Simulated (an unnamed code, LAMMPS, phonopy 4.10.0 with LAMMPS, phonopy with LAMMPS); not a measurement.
# Na2ICl (R-3m): interatomic potentials against DFT phonons, part 5 of 5

Wanted: phonons and thermal properties of Na2ICl (R-3m) from fitted potentials, beside DFT.

unnamed code; DFT PBE, scalar-relativistic, plane waves, PAW (first level; the others are named where they enter).

So far. Step 10 (Side by side: unnamed-code PBE and LAMMPS embedded-ion method …): The two meshes share Γ alone, where the optical modes differ by 133.9 cm⁻¹ at most.

The structure was built from a prototype and need not be the compound's stable phase.

## (15) From forces to phonons, LAMMPS embedded-ion method (alkali halides) (continued)

Level of this step: embedded-ion method (alkali halides) interatomic potential (phonopy 4.10.0 with LAMMPS).

The phonon density of states has structure finer than the step of the table below, so its rows give means over 10 cm⁻¹, whole bins alone (the curve runs from -10 to 287 cm⁻¹). Peaks (cm⁻¹: height): Cl 255.5: 0.107; I 87.2: 0.0519, 122.7: 0.0213, 162.0: 0.0214, 206.9: 0.0136; Na 199.4: 0.129, 231.2: 0.142.

Phonopy on the run's constants, 15x15x15 mesh, Gaussian sigma 2.1 cm-1. Table of phonon density of states by wavenumber; means over each step; values in 1/cm⁻¹/cell:

```
wavenumber (cm⁻¹)       Cl        I       Na
                0   1.3e-5   5.5e-5   1.9e-5
               10   2.3e-5   7.4e-5   2.5e-5
               20   1.5e-4   5.8e-4   2.0e-4
               30   2.4e-4   9.3e-4   3.1e-4
               40   6.0e-4  0.00247   7.8e-4
               50   7.4e-4  0.00340   9.4e-4
               60  0.00116  0.00667  0.00155
               70  0.00143  0.00988  0.00188
               80  0.00283   0.0261  0.00338
               90  0.00385   0.0489  0.00449
              100  0.00227   0.0285  0.00294
              110  0.00268   0.0242  0.00334
              120  0.00474   0.0182  0.00436
              130  0.00672   0.0164  0.00612
              140  0.00775   0.0141  0.00746
              150   0.0101   0.0151   0.0107
              160   0.0165   0.0183   0.0184
              170   0.0143   0.0159   0.0208
              180  0.00968  0.00842   0.0299
              190  0.00957  0.00768   0.0602
              200   0.0100   0.0108    0.114
              210   0.0101  0.00886   0.0597
              220  0.00908  0.00103   0.0321
              230   0.0186  0.00327    0.101
              240   0.0275  0.00277   0.0568
              250   0.0682  0.00370   0.0396
              260   0.0572  0.00366   0.0175
              270  0.00399   2.8e-4   7.2e-4
              280   2.0e-6        0   5.0e-7
```

Harmonic thermodynamic functions per atom, summed by phonopy over a mesh off the zone centre; melting is ignored. Thermodynamic functions:

```
T (K)  F_vib (meV/atom)  S (J/mol-atom/K)  C_V (J/mol-atom/K)
    0              34.9                 0                   0
   50             34.64             1.925               4.836
  100             32.08             8.328                14.1
  200             16.61              20.9               21.28
  300               -10             29.96                23.2
  400            -44.72             36.75               23.94
  500             -85.7             42.14                24.3
  600            -131.7             46.59               24.49
  700              -182             50.37               24.61
  800              -236             53.66               24.69
  900            -293.1             56.57               24.74
 1000            -353.1             59.18               24.78
```

The highest optical mode at Γ goes from 183 cm⁻¹ in the first level to 269 cm⁻¹ in the same cell, which was relaxed with PBE and not with embedded-ion method (alkali halides).

## (16) The two compared: unnamed-code PBE and LAMMPS embedded-ion method (alkali halides)

Modes are paired by rank here, not by symmetry.

Numbers from this step:

```yaml
root_mean_square_difference: 88.31 cm⁻¹
largest_difference: 114.2 cm⁻¹
```

Mode numbers are those of the first run; the acoustic modes at Γ are left out. Frequencies side by side, by row:

```
q (reciprocal lattice)  mode  unnamed PBE (cm⁻¹)  LAMMPS embedded-ion method (alkali halides) (cm⁻¹)
                 0 0 0     4              69.49                                                 120
                 0 0 0     5              69.49                                                 120
                 0 0 0     6              108.6                                               189.5
                 0 0 0     7              108.6                                               194.6
                 0 0 0     8              110.3                                               194.6
                 0 0 0     9                115                                               229.3
                 0 0 0    10                115                                               229.3
                 0 0 0    11                128                                               230.1
                 0 0 0    12              182.8                                               269.2
```

Differences on the mesh leave out the acoustic modes at Γ and count each listed wavevector once.

The two meshes share Γ alone, where the optical modes differ by 114.2 cm⁻¹ at most.

## (17) The ladder

Results are set side by side.

The reference's highest value is that of its solved modes. Ladder, by row:

```
                                                 level  volume (Å³/atom)  highest (cm⁻¹)  mean of the real modes (cm⁻¹)  deepest imaginary point, path included (cm⁻¹; 0: none)  zero-point energy (eV/cell)  CPU time (s)  supercell
                                           unnamed PBE             28.78           204.2                          103.3                                                       0                      0.07682          2268      2x2x2
LAMMPS embedded-ion method (alkali halides) (own cell)             27.93           287.7                          201.3                                                       0                       0.1498             –      3x3x3
           LAMMPS embedded-ion method (alkali halides)             28.78           269.2                          187.7                                                       0                       0.1396             –      3x3x3
```

The highest mode spans 204.2 to 287.7 cm⁻¹ over the rows.

## (18) Outcome

```yaml
space_group_after_relaxation: R-3m
volume_per_atom: 28.8 Å³
gap_on_the_k_mesh: 3.14 eV
volume_expansion_coefficient_at_300_k_embedded_ion_method_alkali_halides: 39.8 1e-6/K
bulk_modulus_at_300_k_embedded_ion_method_alkali_halides: 72.4 GPa
lattice_thermal_conductivity_at_300_k_embedded_ion_method_alkali_halides: 10.1 W/(m K)
highest_optical_zone_centre_mode_no_lo_to_term_first_level: 182.8 cm⁻¹
lowest_mode_on_the_q_mesh_acoustic_ones_at_the_zone_centre_apart_first_level: 34.6 cm⁻¹
zero_point_energy_per_atom_first_level: 19.2 meV
heat_capacity_at_300_k_first_level: 24.4 J/(mol atoms K)
highest_frequency_dft_pbe: 204.2 cm⁻¹
highest_frequency_lammps_embedded_ion_method_alkali_halides_own_cell: 287.7 cm⁻¹
highest_frequency_lammps_embedded_ion_method_alkali_halides: 269.2 cm⁻¹
```

In words: In the first level's cell, LAMMPS embedded-ion method (alkali halides) misses unnamed-code PBE by 43 % of its highest frequency (root mean square, along the path where the supercells differ). Each in its own relaxed cell, LAMMPS embedded-ion method (alkali halides) misses unnamed-code PBE by 52 % of its highest frequency (root mean square, along the path where the supercells differ). With unnamed-code PBE, Na2ICl is stable on the wavevectors solved, and its spectrum reaches 204 cm⁻¹. Where modes are paired by rank, a crossing of modes can hide larger changes than these shares show. The conductivity holds three-phonon scattering in the relaxation-time approximation alone, on one supercell and mesh, none of them varied; electrons, boundaries and four-phonon events are left out. The quasi-harmonic expansion leaves out anharmonicity at fixed volume and the electrons' free energy. No LO-TO term was added to the displaced-cell results, so polar modes near Γ lack their splitting. Fitted and semiempirical models are trusted only near the systems that they were fitted to. The embedded-ion potential meets volumes and cohesive energies of alkali halides but is several times too stiff (bulk modulus 110 GPa for NaCl). Spin-orbit coupling is left out, which can matter for the heavy elements here. The structure is a hypothetical one, built on a prototype. At 300 K the volume is 1.4 % above the static minimum of the scan, which a comparison of a static cell with room-temperature data leaves out.

Measured cost of this study's runs, whether or not they are used above (Na2ICl), on shared hosts:

| program | run | level | atoms | k-mesh | cutoff | q-mesh | supercell | hardware | runs | wall time |
| --- | --- | --- | --- | --- | --- | --- | --- | --- | --- | --- |
| unnamed code | SCF | PBE | 4 | 6×6×6 | 420 eV | – | – | 2 threads of Arm Neoverse N1 | 1 | 5.3 s |
| unnamed code | cell relaxation | PBE | 4 | 6×6×6 | 420 eV | – | – | 2 threads of Arm Neoverse N1 | 3 | 15 to 22 s each |
| unnamed code | DFPT phonons | PBE | 4 | 6×6×6 | 420 eV | 2×2×2 | – | 2 threads of Arm Neoverse N1 | 1 | 19 min |

[Host names and launcher messages were left out of these logs when they were recorded.]

[Logs are printed without paths, hosts, clocks, repeated set-up lines and the standing remarks that a program may print on its own settings, such as how far it seeks lower states.]

[Hosts, paths, dates, database ids (printed as entryN), source tags and the programs' standing remarks are cut or masked in the printed files.]
